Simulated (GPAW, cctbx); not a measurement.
## (ZnS)3(ZnSe)3: deformation density and structure factors from DFT

Question: by how much does bonding change the X-ray structure factors of (ZnS)3(ZnSe)3, and what does a routine refinement make of it?

The cell is a (ZnS)3(ZnSe)3 superlattice along [001] of the zinc-blende type, started at the mean lattice constant and relaxed freely, with no substrate. All numbers below are calculated.

### 1. Find the equilibrium geometry

The density hangs on the geometry, so cell and atoms are relaxed first, with the symmetry held. The cutoff is set higher than for the density because stress converges slowly with plane waves.

Settings: GPAW 26.7.0, PBE, 570 eV, 6×6×2 k-points (along the axes of the calculation cell), Fermi–Dirac width 0.05 eV, BFGS to 0.03 eV/Å.

```text
cell
1.0
     3.956262441    0.000000000    0.000000000
     0.000000000    3.956262441    0.000000000
     0.000000000    0.000000000   16.785000000
Zn S Se
6 3 3
Direct
0.500000000 0.000000000 0.750000000
0.000000000 0.500000000 0.916666667
0.500000000 0.000000000 0.083333333
0.000000000 0.500000000 0.250000000
0.500000000 0.000000000 0.416666667
0.000000000 0.500000000 0.583333333
0.000000000 0.000000000 0.833333333
0.500000000 0.500000000 0.000000000
0.000000000 0.000000000 0.166666667
0.500000000 0.500000000 0.333333333
0.000000000 0.000000000 0.500000000
0.500000000 0.500000000 0.666666667
```

```console
$ OMP_NUM_THREADS=1 mpirun -n 4 gpaw python run.py > gpaw.log
```

```text
BFGS:    0      -38.814855        0.709040
BFGS:    1      -38.829115        0.631969
BFGS:    2      -38.905764        0.376029
BFGS:    3      -38.915741        0.368651
...
BFGS:    8      -39.006805        0.083952
BFGS:    9      -39.007893        0.032066
BFGS:   10      -39.008048        0.022434
cell  3.9539 3.9539 16.7648  90.00 90.00 90.00
volume 262.086 A^3, largest force 0.020 eV/A, largest stress 0.16 GPa
```

After 10 steps the volume has changed by -0.2 % and the energy by -0.193 eV; the largest stress left is 0.16 GPa. It took 15 min on 4 cores of Arm Neoverse V1 (shared host), peak memory 1.9 GiB.

Relaxed structure: P-4m2 (no. 115), a = 3.9539 Å, b = 3.9539 Å, c = 16.7648 Å, α = 90.00°, β = 90.00°, γ = 90.00°.

| atom | mult. | x | y | z |
| --- | --- | --- | --- | --- |
| Se1 | 2 | 1/2 | 1/2 | 0.3242 |
| Se2 | 1 | 0 | 0 | 1/2 |
| Zn1 | 2 | 1/2 | 0 | 0.7635 |
| Zn2 | 2 | 0 | 1/2 | 0.9212 |
| Zn3 | 2 | 1/2 | 0 | 0.4119 |
| S1 | 2 | 0 | 0 | 0.8424 |
| S2 | 1 | 1/2 | 1/2 | 0 |

### 2. The all-electron density

X-rays see the whole electron density, so the PAW density is rebuilt with its core regions. Subtracting spherical free atoms from the same code cancels the cores and leaves the deformation density Δρ, the part due to bonding.

Settings: PBE, 450 eV, 6×6×2 k-points (along the axes of the calculation cell), Fermi–Dirac width 0.05 eV; primitive cell of 12 atoms.

```console
$ OMP_NUM_THREADS=1 mpirun -n 4 gpaw python run.py > gpaw.log
```

```text
|iter:   1|       0s |  -40.445635 | +1.01 |       |
|iter:   2|       3s |  -40.270960 | +0.18 | -1.20 |
|iter:   3|       7s |  -38.873395 | -0.14 | -1.25 |
...
|iter:  12|      39s |  -38.897928c| -5.82 | -5.02c|
|iter:  13|      43s |  -38.897928c| -6.32 | -5.47c|
|iter:  14|      45s |  -38.897928c| -7.46c| -5.93c|
```

```text
grid (40, 40, 168)  electrons 330.000  moved by bonding 2.484 e
deformation density beyond 0.5 A of the nuclei: max 0.131, min -0.081 e/A^3
atom        x       y       z   Voronoi charge  moment
Se1    0.5000  0.5000  0.3243     -0.237       0.00
Se2    0.0000  0.0000  0.5000     -0.237       0.00
Se3    0.5000  0.5000  0.6757     -0.237       0.00
Zn4    0.5000  0.0000  0.7635      0.264       0.00
Zn5    0.0000  0.5000  0.9212      0.293       0.00
Zn6    0.5000  0.0000  0.0788      0.293       0.00
Zn7    0.0000  0.5000  0.2365      0.264       0.00
Zn8    0.5000  0.0000  0.4119      0.237       0.00
Zn9    0.0000  0.5000  0.5881      0.237       0.00
S 10   0.0000  0.0000  0.8424     -0.290       0.00
S 11   0.5000  0.5000  0.0000     -0.294       0.00
S 12   0.0000  0.0000  0.1576     -0.290       0.00
mean inner potential of superposed free atoms 13.193 V
total magnetic moment 0.000 muB
```

Deformation density in a plane through the shortest contact of the Zn atom at the origin, in 0.01 e/Å³ (clipped at ±99); x from -1.6 to 4.0 Å, y from 2.4 down to -2.4 Å:

```text
  9   .   .  -5  -2   0   0  -1  -1  -1  -1  -1  -1  -1  -1  -1
 10   .   .  -4  -1   0   0  -1  -1  -1  -1  -1  -1  -1  -1  -1
  5   2   7  10   6   2   0  -1  -1  -1   0   0   0   0  -1  -1
  2   5  10  11   6   0  -1  -1   0   0   0   1   2   1   0  -1
  1   2   3   0  -5  -6  -4   0   2   0  -2   0   3   2   0   0
 -1  -2  -4  -6   .  -3  -6   2   8   4  -6   .  -1   1   0   0
 -2  -3  -5  -2   .   .  -8   3  12   9   .   .  -7  -2   0  -1
 -1  -3  -5  -5   .  -3  -6   2   9   6  -2   .   3   2   1   0
 -1  -2  -3  -5  -6  -5  -4   0   3   3   5  11  12   6   1  -1
 -1  -1  -1  -2  -3  -3  -2  -1   0   2   4   8   6   0  -3  -2
 -1  -1  -1  -1  -1  -2  -1  -1  -1   0   0  -2  -7  -7  -6  -5
 -1  -1  -1  -1  -1  -1  -1  -1  -1  -2  -3  -5  -2   .   .  -7
 -1  -1  -1  -1  -1  -1  -1  -1  -1  -2  -3  -5  -3   .   .  -7
```

Atoms in or within 0.15 Å of the plane: Zn (3.3, -2.2), Zn (0.0, 0.0), S (2.4, 0.0), S (-0.9, 2.2) Å. Dots mark points within about 0.45 Å of a nucleus; large values next to them are atomic features.

S gains most (-0.29 e) and Zn loses most (+0.26 e), in averages over each element's sites, as electronegativity suggests. Such charges fall far short of formal ones, since overlapping free atoms already put density on their neighbours. Along the shortest contact from the Zn atom at the map's origin, Zn–S at 2.38 Å, Δρ is +0.09 e/Å³ at the midpoint and highest, +0.13, 1.48 Å from Zn (points within 0.5 Å of a nucleus left out): the build-up leans to one atom, as in a polar bond or on the flank of an anion. At the midpoints of other shortest contacts it is +0.09 (Se–Zn, 2.46 Å) e/Å³. Point values carry grid noise of about 0.01 e/Å³. The run needed 14 iterations, 58 s.

### 3. From the density to structure factors

The Fourier components of Δρ, added to those of the free atoms, give the static X-ray structure factors; the Mott–Bethe relation turns them into the Fourier components V of the potential that fast electrons feel.

```text
static structure factors of the conventional cell: F in electrons, V (Mott-Bethe) in volts
   h  k  l      d  |F| table  |F| free   |F| DFT   change   |V| free  |V| DFT  change %
   0  0  1 16.7648    24.134    24.139    24.144    0.006     0.276    0.249     -9.9
   0  0  2  8.3824     2.588     2.586     2.587    0.001     0.036    0.035     -2.2
   0  0  3  5.5883    12.559    12.548    12.578    0.030     0.176    0.159     -9.4
   0  0  4  4.1912     4.865     4.861     4.886    0.025     0.074    0.066    -10.4
   1  0  0  3.9539    16.927    16.924    16.887   -0.037     0.294    0.304      3.4
   1  0  1  3.8483     1.760     1.759     1.756   -0.004     0.033    0.034      2.8
   1  0  2  3.5760    43.448    43.452    43.443   -0.009     0.959    0.961      0.2
   0  0  5  3.3530    23.774    23.796    24.044    0.247     0.473    0.424    -10.3
   1  0  3  3.2277   196.669   196.665   197.026    0.361     6.404    6.316     -1.4
   1  0  4  2.8761    28.036    28.005    27.820   -0.185     0.629    0.639      1.6
   1  1  0  2.7958    31.609    31.227    30.218   -1.010     0.168    0.030    -82.3
   0  0  6  2.7941    28.291    27.927    26.984   -0.943     0.218    0.090    -59.0
   1  1  1  2.7577    34.033    34.024    33.875   -0.149     0.513    0.533      3.9
   1  1  2  2.6522     3.436     3.435     3.422   -0.013     0.054    0.055      2.9
```

The largest X-ray change is -1.01 e on 110, 3.2 % of |F|. For electrons V goes as (Z − F)/g², so a change of F counts against Z − F, which is small at low angle and wherever the atoms' terms cancel: |V| of 110 moves by -82.3 % (0.17 to 0.03 V) against -3.2 % in |F|. These compare absolute values; so weak a component may also change sign. The last three rows still change by up to 0.94 e; the table stops while the angles are still low. The tabulated Hartree–Fock atoms differ from the free DFT atoms by up to 0.38 e, so the choice of reference atom matters too.

### 4. Refining ordinary atoms against data with bonding

Routine crystallography fits spherical atoms. To see the bias, intensities are simulated from tabulated atoms plus the DFT change ΔF, so that bonding alone can misfit (12066 reflections of the full sphere, merged to the counts below, to 0.45 Å, 0.5 % proportional noise plus counting noise, assumed isotropic U as listed, Δρ smeared by the mean U) and refined with cctbx over different ranges.

```csv
range,data,R1,GooF,U Se1 (true 0.0052),U Se2 (true 0.0052),U Zn1 (true 0.0054),U Zn2 (true 0.0054),largest shift (Å),"Δρ max, min (e/Å³)"
all data,1778,0.0083,0.97,0.0052,0.0052,0.0054,0.0054,0.0005,"0.40, -0.33"
"low resolution, d > 0.84",313,0.0056,0.99,0.0051,0.0052,0.0052,0.0052,0.0005,"0.13, -0.14"
"high order, d < 0.75",1351,0.0098,0.96,0.0052,0.0052,0.0054,0.0054,0.0005,"0.33, -0.35"
"occupancies free, d > 0.7",513,0.0058,0.98,0.0051,0.0053,0.0053,0.0053,0.0008,"0.17, -0.17"
```

With all data GooF is 0.97, so at this noise the bonding hardly shows; the top residual peak lies 1.10 Å from S and 1.99 Å from Zn. No U is off by more than 3 s.u. at low resolution. With Se1 held at 1 and the scale free, the other occupancies refine to Se2 1.002(0.002), Zn1 1.000(0.002), Zn2 1.000(0.002) and Zn3 1.002(0.002), within three s.u. of full.

### 5. Answer

Bonding moves 2.48 e in the primitive cell of (ZnS)3(ZnSe)3 and changes the structure factors of the conventional cell in the table above by at most 1.01 e (110, 3.2 %), and among reflections above 2 % of the strongest by up to 3.4 % (006). The shortest bond, Zn–S, has Δρ = +0.09 e/Å³ at its midpoint, on a slope that rises towards one atom. With all data GooF is 0.97, so at this noise the bonding hardly shows. Limits: static density, frozen cores, no spin–orbit coupling.

[Outputs are excerpts: Python notices, other lines and further rows are left out; steps that failed or that the build refused (PBEsol, TPSS) are not shown.]

[Logs are printed without paths, hosts, clocks, repeated set-up lines and the standing remarks that a program may print on its own settings, such as how far it seeks lower states.]
